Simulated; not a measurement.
## InP monolayer: optical mode 1 A1 to A' against strain, fitted and tested on a withheld row

System: InP monolayer, 1 In and 1 P in the cell. From the study “InP monolayer: modes against uniaxial strain along a, the zigzag direction, with the width clamped”.

Method: DFT PBE, scalar-relativistic, plane waves, PAW; PAW set soft_1. Settings shared by all rows: cutoff 420 eV, 9×9×1 k-mesh. The width is clamped, so the contraction across the strain that a free sheet shows is left out. These are harmonic frequencies at zero temperature: anharmonic shifts, linewidths and thermal expansion are left out. The starting cell was built on a prototype and not taken from a measurement. Only the zone centre was solved, so an instability at another wavevector cannot show here. In a sheet the LO-TO splitting vanishes at the zone centre, so no such term is missing here.

Optical modes are counted from below at rest and tracked from member to member by their patterns, and modes that stay within 0.3 cm⁻¹ of each other stand once; the cell is clamped and the atoms are relaxed.

The table, with one value held back:

```csv
strain (%),optical mode 1 A1 to A' (cm⁻¹)
-3,143.26
-2,138.51
-1,134.02
0,129.86
1,?
2,122.69
3,119.79
4,117.65
5,115.75
```

Choose a law, fit it, and give the withheld optical mode 1 A1 to A' (strain = 1 %).

**Law.** A mode that keeps its pattern shifts smoothly with strain, linearly at first; a cubic holds the slope and its change. In symbols, ω = c0 + c1 x + c2 x² + c3 x³, x in %, with optical mode 1 A1 to A' in cm⁻¹.

**Fit.** Least squares on 8 rows gives c0 = 129.848, c1 = -3.9813, c2 = 0.19046 and c3 = 0.0087542.

```csv
strain (%),computed,fit,computed − fit
-3,143.26,143.270,-0.010
-2,138.51,138.502,0.008
-1,134.02,134.011,0.009
0,129.86,129.848,0.012
2,122.69,122.717,-0.027
3,119.79,119.855,-0.065
4,117.65,117.530,0.120
5,115.75,115.797,-0.047
```

At zero strain the mode shifts by -3.98 cm⁻¹, or -3.07 %, for each percent of strain.

**Prediction.** At strain = 1 % the law predicts 126.066 cm⁻¹. The computed value is 126.07 cm⁻¹, within one unit of its last digit of the prediction. The row lies between fitted rows, so this is an interpolation. The miss is of the size of the rounding of the printed values.

Wall times in the study that this comes from, which may hold more runs than are used here (PBE, InP, 2 atoms, k-mesh 9×9×1, cutoff 420 eV), all on 4 threads of Arm Neoverse V2, shared host:

| run | runs | wall time |
| --- | --- | --- |
| cell relaxation | 2 | 8.9 to 9 s each |
| DFPT phonons | 9 | 16 to 23 s each |
| relaxation of atoms | 8 | 12 to 14 s each |

[Logs are printed without paths, hosts, clocks, repeated set-up lines and the standing remarks that a program may print on its own settings, such as how far it seeks lower states.]

[Hosts, paths, dates, database ids (printed as entryN), source tags and the programs' standing remarks are cut or masked in the printed files.]
